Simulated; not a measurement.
# Simulated STM of Hf(0001)-(2x2)-Cu surface alloy, part 3 of 4

Wanted: filled- and empty-state images of Hf(0001)-(2x2)-Cu surface alloy.

Plane-wave DFT, PBE, built-in PAW (the session's first sound run).

So far, work function, upper face (eV): step 2 (relaxation) 3.94; step 3 (images and spectra) 3.91.

### 4. Another functional: hamiltonian.xc = "r2scan"

This step: plane-wave DFT, r2SCAN, built-in PAW; Tersoff-Hamann images, but for the change named below.

The geometry is kept and the functional is r2SCAN; other changes against the main runs: but for the change named below files and cutoff 420 → 500.

File input.yaml:

```yaml
crystal:
  lattice:
    - [6.4, 0.0, 0.0]
    - [3.2, 5.5425625842, 0.0]
    - [0.0, 0.0, 24.8936]
  atoms:
    - { symbol: Hf, position: [0.3333333333, 0.3333333333, 0.3414532249] }
    - { symbol: Hf, position: [0.3333333333, 0.8333333333, 0.3414532249] }
    - { symbol: Hf, position: [0.8333333333, 0.3333333333, 0.3414532249] }
    - { symbol: Hf, position: [0.8333333333, 0.8333333333, 0.3414532249] }
    - { symbol: Hf, position: [0.0, 0.0, 0.4431339782] }
    - { symbol: Hf, position: [0.0, 0.5, 0.4431339782] }
    - { symbol: Hf, position: [0.5, 0.0, 0.4431339782] }
    - { symbol: Hf, position: [0.5, 0.5, 0.4431339782] }
    - { symbol: Hf, position: [0.3344735716, 0.3344735716, 0.5486613154] }
    - { symbol: Hf, position: [0.3344735716, 0.8310528568, 0.5486613154] }
    - { symbol: Hf, position: [0.8310528568, 0.3344735716, 0.5486613154] }
    - { symbol: Hf, position: [0.8333333333, 0.8333333333, 0.5458633563] }
    - { symbol: Hf, position: [-0.0033858099, -0.0033858099, 0.6428003142] }
    - { symbol: Hf, position: [-0.0033858099, 0.5067716198, 0.6428003142] }
    - { symbol: Hf, position: [0.5067716198, -0.0033858099, 0.6428003142] }
    - { symbol: Cu, position: [0.5, 0.5, 0.6361162386] }
kpoints:
  mp_grid: { grid: [12, 12, 1] }
hamiltonian:
  xc: r2scan
scf:
  occupations: { method: fermi_dirac, width: 0.05 }
  convergence: { dr2_threshold: 1.0e-09 }
  n_extra_bands: 31
efield:
  axis: 3
  dipole_correction: true
  ramp_position: 0.97
  ramp_width: 0.06
output:
  band_densities: [{ e_range: [-0.4, 0] }, { e_range: [0, 0.4] }]
  write_potential: true
  write_density: true
  volumetric_format: npy
```

Launch:

```bash
dft run input.yaml --threads 4 --pin off --max-ram 12288MiB --backend cpu --events-out ev --progress --plain --runs-dir out
```

Numbers of over 12 decimals in the logs are rounded to 6 here.

Output:

```text
[...]
Crystal: 16 atoms, lattice volume = 883.036 Å³
Basis set: ecut = 500 eV, 22381 PW (Γ), exchange–correlation on 192×192×768 points (64 copies of the dense FFT grid, shifted against one another)
Bands: 236, of which v1, the nominal top of the filled ones, is band 205 counted from 1 (204 counted from 0)
Symmetry: 6 space group operations
[...]
k-points: 19 of 144 (time reversal used)
[...]
SCF iter   1: F=—  HF=-242618.495388 eV  |F-HF|=—  |Δ(HF+E_count)|=         —  Δρ=1.23e-2  dr2=1.05e1  dr2_τ=2.94e-1  ethr=1.77e-3  p=0.024 e·Å  D=4.87e-3 V/Å  ΔV_dip=-0.12 eV  dr2_dipole=8.52e-2  V_vac-E_F(+/−)=4.44/4.56 eV  ⟨swp⟩=6.3  Hψ=14023  notcnv=0  defer=68
[...]
SCF iter  18: F=-242618.127271 eV  HF=-242618.127271 eV  |F-HF|=0.00e0  |Δ(HF+E_count)|=  9.60e-10  Δρ=1.43e-7  dr2=1.79e-10  dr2_τ=7.48e-12  ethr=1.00e-12  p=0.115 e·Å  D=2.35e-2 V/Å  ΔV_dip=-0.59 eV  dr2_dipole=3.63e-11  V_vac-E_F(+/−)=3.95/4.54 eV  ⟨swp⟩=13.4  Hψ=14792  notcnv=0
SCF 1 converged in 18 iterations: F = -242618.127271 eV  dr2 = 1.79e-10
[...]
SCF converged after 18 iterations
Free energy (F): -242618.127271 eV
[...]
Internal energy: -242617.945952 eV  (E = F + TS)
E sigma→0 (E₀):  -242618.036612 eV
Entropy (-TS):   -0.181318 eV (-11.332 meV/atom)
Fermi energy:    5.294992 eV
Dipole field:    D = 0.023517 V/Å  (p = 0.114762 e·Å, saw-weighted, corrected)
Work function:   Φ+ = 3.9505 eV   Φ− = 4.5359 eV
[...]
--- Band table (eV; the first three rows and the last of 19) ---
  k-point 0: bands = [... 201 lower, 5.5123, 5.6035, 5.6035, 5.6816, 5.9698, 6.0090, 6.0090, 6.1633, ... 27 higher]
  k-point 1: bands = [... 201 lower, 5.4878, 5.5858, 5.5920, 5.6560, 5.9072, 5.9460, 6.0050, 6.1453, ... 27 higher]
  k-point 2: bands = [... 201 lower, 5.4280, 5.5283, 5.5471, 5.5826, 5.7379, 5.7954, 5.9782, 6.0878, ... 27 higher]
  k-point 18: bands = [... 201 lower, 4.7708, 4.8923, 4.9247, 5.0002, 5.0646, 5.1792, 5.2301, 5.2352, ... 27 higher]
--- Band densities, each state counted as filled ---
  window                                       electrons  max residual (eV)  cut levels
  e_range: [-0.4, 0]                            8.180556             2.7e-6           0
  e_range: [0, 0.4]                             8.263889             5.1e-5           0
```

The job ended after 9 min (4 threads of Arm Neoverse V1, shared host; peak memory 9.2 GiB).

Numbers from this step:

| Property | Result |
| --- | --- |
| energy at zero smearing | -242618.0366 eV |
| work function, upper face | 3.951 eV |
| work function, lower face | 4.536 eV |
| dipole along the normal | 0.1148 e·Å |
| decay constant at -0.4 V | 1.085 Å⁻¹ |
| decay constant at +0.4 V | 0.9762 Å⁻¹ |
| step between the vacuum levels | -0.5854 eV |

Tip height over the top atom over a1 and a2. Constant current at the density 6.033e-04 e/Å^3, sample bias -0.4 V.

Ten even steps from '0' (2.66 Å) to '9' (3.31 Å):
```
455667777665544556666554
444556666655444556666655
544444555544444556666665
554444444444444556666666
554433333333334455666666
554433222222233445566666
554433211111123344556666
554433211000112334455555
554433211000011233445555
444433211000001123344444
444433211000000112334444
554443211000000011234445
555544321000000001234455
666654432100000001234456
777766543210000001234566
788877654321111111234567
889988765432111111234567
899999876543222222234567
899999987644333333334467
789999987654433333334456
789999998765444444444456
678999998765444444444445
567889988765544555555445
556778887765544555555544
```
Columns: a1 from 0 to 0.958; rows upwards: a2 from 0 to 0.958.

Tip height over the top atom over a1 and a2. Constant current at the density 1.351e-03 e/Å^3, sample bias +0.4 V.

Ten even steps from '_' (2.56 Å) to '@' (3.23 Å):
```
##########%%%%%%%%##################%%%%########
####**##################**########%%%%%%%%%%####
####************************######%%%%%%%%%%%%##
####******++++++++++++++******######%%%%%%%%%%##
####****++++++========++++++****####%%%%%%%%%%%%
####****++======------======++****####%%%%%%%%%%
####****++====----::::----====++****######%%%%##
####****++==----::::::::::----==++****##########
####****++==--::::........::::--==++****########
####****++==--::::..______..::::--==++****######
####****++====--::..________..::--====++****####
####******++==--::..__________..::--==++******##
########**++++==--::..________..::--==++++**####
##%%######**++==--::::..______..::::--==++**####
%%%%%%%%####**++==--::::........::::--==++**####
%%%%@@%%%%%%##**++==----::::::::::----==++**##%%
%%@@@@@@@@%%%%##**++====----::::----====++**##%%
%%@@@@@@@@@@%%%%##**++++====------====++++**##%%
%%@@@@@@@@@@@@%%%%##**++++============++++**##%%
%%@@@@@@@@@@@@@@%%####****++++++++++++++****####
%%%%@@@@@@@@@@@@%%%%####********************####
##%%@@@@@@@@@@@@@@%%####**********************##
##%%%%%%@@@@@@@@%%%%%%##########################
######%%%%%%%%%%%%%%############################
```
Columns: a1 from 0 to 0.958; rows upwards: a2 from 0 to 0.958.

The work function comes to 3.95 eV, +0.04 eV from the first level.

### 5. Another functional: hamiltonian.xc = "rpbe"

This step: plane-wave DFT, RPBE, built-in PAW; Tersoff-Hamann images, but for the change named below.

The geometry is kept and the functional is RPBE; other changes against the main runs: but for the change named below files.

input.yaml, as its differences from that of step 4:

```diff
@@ -25,3 +25,3 @@
 hamiltonian:
-  xc: r2scan
+  xc: rpbe
 scf:
```

Output:

```text
[...]
Crystal: 16 atoms, lattice volume = 883.036 Å³
Basis set: ecut = 420 eV, 17363 PW (Γ)
Bands: 236, of which v1, the nominal top of the filled ones, is band 205 counted from 1 (204 counted from 0)
Symmetry: 6 space group operations
[...]
k-points: 19 of 144 (time reversal used)
[...]
SCF iter   1: F=—  HF=-242630.117068 eV  |F-HF|=—  |Δ(HF+E_count)|=         —  Δρ=7.80e-3  dr2=9.09e0  ethr=1.77e-3  p=0.024 e·Å  D=4.87e-3 V/Å  ΔV_dip=-0.12 eV  dr2_dipole=6.70e-2  V_vac-E_F(+/−)=4.23/4.35 eV  ⟨swp⟩=6.2  Hψ=14039  notcnv=0  defer=50
[...]
SCF iter  14: F=-242629.833268 eV  HF=-242629.833268 eV  |F-HF|=3.78e-10  |Δ(HF+E_count)|=   3.49e-9  Δρ=1.99e-7  dr2=5.07e-10  ethr=1.00e-12  p=0.103 e·Å  D=2.11e-2 V/Å  ΔV_dip=-0.52 eV  dr2_dipole=7.42e-11  V_vac-E_F(+/−)=3.78/4.31 eV  ⟨swp⟩=13.4  Hψ=15231  notcnv=0
SCF 1 converged in 14 iterations: F = -242629.833268 eV  dr2 = 5.07e-10
[...]
SCF converged after 14 iterations
Free energy (F): -242629.833268 eV
[...]
Internal energy: -242629.640713 eV  (E = F + TS)
E sigma→0 (E₀):  -242629.736991 eV
Entropy (-TS):   -0.192555 eV (-12.035 meV/atom)
Fermi energy:    5.486324 eV
Dipole field:    D = 0.021054 V/Å  (p = 0.102741 e·Å, saw-weighted, corrected)
Work function:   Φ+ = 3.7845 eV   Φ− = 4.3086 eV
[...]
--- Band table (eV; the first three rows and the last of 19) ---
  k-point 0: bands = [... 201 lower, 5.7065, 5.7767, 5.7767, 5.9238, 6.1378, 6.1378, 6.1999, 6.2980, ... 27 higher]
  k-point 1: bands = [... 201 lower, 5.6826, 5.7590, 5.7659, 5.8892, 6.0626, 6.1305, 6.1618, 6.2722, ... 27 higher]
  k-point 2: bands = [... 201 lower, 5.6168, 5.7081, 5.7221, 5.7934, 5.8926, 6.0261, 6.0956, 6.2078, ... 27 higher]
  k-point 18: bands = [... 201 lower, 4.9727, 5.0989, 5.1195, 5.2137, 5.2708, 5.3837, 5.4026, 5.4532, ... 27 higher]
--- Band densities, each state counted as filled ---
  window                                       electrons  max residual (eV)  cut levels
  e_range: [-0.4, 0]                            8.625000             3.4e-6           0
  e_range: [0, 0.4]                             8.944444             3.9e-5           0
```

Wall time 4.3 min (4 threads); peak memory 6.4 GiB; 17 min of CPU time.

Numbers from this step:

```
energy at zero smearing        : -242629.7370 eV
work function, upper face      : 3.785 eV
work function, lower face      : 4.309 eV
dipole along the normal        : 0.1027 e·Å
decay constant at -0.4 V       : 1.012 Å⁻¹
decay constant at +0.4 V       : 0.9135 Å⁻¹
step between the vacuum levels : -0.5241 eV
```

Tip height over the top atom over a1 and a2. Constant current at the density 5.904e-04 e/Å^3, sample bias -0.4 V.

Ten even steps from '_' (2.62 Å) to '@' (3.32 Å):
```
++++**####%%%%######**++++++++++++++++++++++++
++++++******####****++++++++++++++******++++++
++====++++++++**++++++++====++++**********++++
++++========================++++++**********++
++++====----------------======++++**********++
++++====----::::::::::------====++++********++
++++====----::::......::::----==++++++++**++++
++++====----::............::----====++++++++++
++++====----::....______....::----====++++++++
++======----::..__________....::----======++++
++++====----::..____________....::--======++++
++++++====--::....____________..::----==++++++
******++++==--::..____________....::--==++++**
######****++==--::..__________....::--==++**##
##%%%%####**++==--::....____......::--==++**##
%%%%%%%%%%##**++==--::..........::::--==**####
%%@@@@@@@@%%##**++==--::::::::::::::--==++##%%
%%@@@@@@@@@@%%##**++==----------------==++**%%
%%@@@@@@@@@@@@%%##**++==--------------==++**##
##%%@@@@@@@@@@%%##**++==================++**##
##%%%%@@@@@@@@%%%%##**++==================++**
**##%%%%@@@@@@%%%%##**++++==++++++++++++==++++
++**####%%%%%%%%####**++++++++++++++++++++++++
```
Columns: a1 from 0 to 0.978; rows upwards: a2 from 0 to 0.978.

Tip height over the top atom over a1 and a2. Constant current at the density 1.281e-03 e/Å^3, sample bias +0.4 V.

Values in Å, 12 rows by 16 columns, each cell a mean:
```
3.06 3.06 3.07 3.08 3.09 3.09 3.07 3.05 3.05 3.08 3.12 3.15 3.16 3.15 3.11 3.08
3.08 3.04 2.99 2.98 2.97 2.97 2.97 2.98 3.00 3.06 3.11 3.16 3.19 3.19 3.17 3.13
3.11 3.05 2.97 2.90 2.85 2.83 2.83 2.85 2.90 2.98 3.05 3.12 3.17 3.19 3.18 3.15
3.11 3.05 2.97 2.87 2.78 2.70 2.68 2.70 2.75 2.85 2.95 3.04 3.10 3.14 3.16 3.14
3.08 3.04 2.96 2.87 2.76 2.64 2.57 2.55 2.59 2.70 2.81 2.92 3.00 3.06 3.10 3.10
3.06 3.03 2.97 2.89 2.78 2.65 2.55 2.48 2.48 2.56 2.67 2.79 2.90 2.98 3.04 3.06
3.08 3.07 3.02 2.95 2.85 2.73 2.62 2.52 2.48 2.51 2.59 2.71 2.83 2.93 3.02 3.06
3.12 3.13 3.11 3.06 2.97 2.86 2.76 2.65 2.60 2.59 2.62 2.70 2.81 2.92 3.02 3.09
3.15 3.18 3.19 3.16 3.09 3.00 2.91 2.81 2.76 2.74 2.74 2.77 2.83 2.92 3.02 3.10
3.15 3.19 3.22 3.21 3.17 3.11 3.03 2.95 2.91 2.89 2.88 2.89 2.90 2.95 3.02 3.09
3.11 3.16 3.20 3.21 3.19 3.15 3.10 3.04 3.01 3.00 3.01 3.01 3.01 3.01 3.03 3.07
3.07 3.10 3.13 3.16 3.16 3.14 3.11 3.07 3.06 3.07 3.09 3.11 3.11 3.09 3.07 3.06
```
Columns: a1 from 0 to 0.978; rows upwards: a2 from 0 to 0.978.

The work function comes to 3.78 eV, -0.12 eV from the first level.

### 6. Varying the input

This step: plane-wave DFT, PBE, built-in PAW; Tersoff-Hamann images.

A run with a changed input: it repeats the earlier run that gave the images with kpoints.mp_grid.grid from [12, 12, 1] to [3, 3, 1]; its output block differs too.

input.yaml, as its differences from that of step 5:

```diff
@@ -23,5 +23,5 @@
 kpoints:
-  mp_grid: { grid: [12, 12, 1] }
+  mp_grid: { grid: [3, 3, 1] }
 hamiltonian:
-  xc: rpbe
+  xc: pbe
 scf:
```

Output:

```text
[...]
Crystal: 16 atoms, lattice volume = 883.036 Å³
Basis set: ecut = 420 eV, 17363 PW (Γ)
Bands: 236, of which v1, the nominal top of the filled ones, is band 205 counted from 1 (204 counted from 0)
Symmetry: 6 space group operations
[...]
k-points: 3 of 9 (time reversal used)
[...]
SCF iter   1: F=—  HF=-242437.791095 eV  |F-HF|=—  |Δ(HF+E_count)|=         —  Δρ=7.40e-3  dr2=9.70e0  ethr=1.77e-3  p=0.024 e·Å  D=4.87e-3 V/Å  ΔV_dip=-0.12 eV  dr2_dipole=7.57e-1  V_vac-E_F(+/−)=4.34/4.46 eV  ⟨swp⟩=6.3  Hψ=2266  notcnv=0  defer=3
[...]
SCF iter  15: F=-242437.529887 eV  HF=-242437.529887 eV  |F-HF|=2.91e-11  |Δ(HF+E_count)|=  3.49e-10  Δρ=2.10e-7  dr2=7.75e-10  ethr=1.00e-12  p=0.105 e·Å  D=2.16e-2 V/Å  ΔV_dip=-0.54 eV  dr2_dipole=2.85e-12  V_vac-E_F(+/−)=3.92/4.46 eV  ⟨swp⟩=13.3  Hψ=2711  notcnv=0
SCF 1 converged in 15 iterations: F = -242437.529887 eV  dr2 = 7.75e-10
[...]
SCF converged after 15 iterations
Free energy (F): -242437.529887 eV
[...]
Internal energy: -242437.275505 eV  (E = F + TS)
E sigma→0 (E₀):  -242437.402696 eV
Entropy (-TS):   -0.254382 eV (-15.899 meV/atom)
Fermi energy:    5.352367 eV
Dipole field:    D = 0.021597 V/Å  (p = 0.105391 e·Å, saw-weighted, corrected)
Work function:   Φ+ = 3.9175 eV   Φ− = 4.4551 eV
[...]
--- Band table (eV) ---
  k-point 0: bands = [... 201 lower, 5.5835, 5.6542, 5.6542, 5.8283, 6.0395, 6.0395, 6.0929, 6.1750, ... 27 higher]
  k-point 1: bands = [... 201 lower, 5.2145, 5.3223, 5.3270, 5.3574, 5.3913, 5.5719, 5.6709, 5.6880, ... 27 higher]
  k-point 2: bands = [... 201 lower, 4.8417, 4.9556, 4.9794, 5.1085, 5.1571, 5.2733, 5.2927, 5.3196, ... 27 higher]
--- Band densities, each state counted as filled ---
  window                                       electrons  max residual (eV)  cut levels
  e_range: [-0.4, 0]                           11.333333             2.6e-6           0
  e_range: [0, 0.4]                             8.444444             1.7e-5           0
```

The job ended after 39 s (4 threads; peak memory 2.8 GiB).

| quantity | this run | earlier run | difference |
| --- | --- | --- | --- |
| work function, upper face (eV) | 3.918 | 3.907 | 0.011 |
| work function, lower face (eV) | 4.455 | 4.414 | 0.041 |
| dipole along the normal (e·Å) | 0.1054 | 0.09940 | 0.0060 |
| decay constant at -0.4 V (Å⁻¹) | 1.087 | 1.048 | 0.039 |
| corrugation at -0.4 V, setpoint from 3 Å (Å) | 0.6536 | 0.6948 | -0.041 |
| decay constant at +0.4 V (Å⁻¹) | 0.9572 | 0.9539 | 0.0034 |
| corrugation at +0.4 V, setpoint from 3 Å (Å) | 0.9482 | 0.7481 | 0.20 |

What moves beyond 0.01 in its unit (for the dipole 0.5 % and 5e-5 e·Å, for corrugations under 0.1 Å a tenth of their size): corrugation at +0.4 V, setpoint from 3 Å (+0.2 Å), dipole along the normal (+0.00599 e·Å), work function, lower face (+0.0413 eV), corrugation at -0.4 V, setpoint from 3 Å (-0.0411 Å) and decay constant at -0.4 V (+0.0394 Å⁻¹), among others.

The change shows in the results, which are not taken further.

(Continued in part 4 of 4.)

[Logs are printed without paths, hosts, clocks, repeated set-up lines and the standing remarks that a program may print on its own settings, such as how far it seeks lower states.]

[Hosts, paths, dates, database ids (printed as entryN), source tags and the programs' standing remarks are cut or masked in the printed files.]
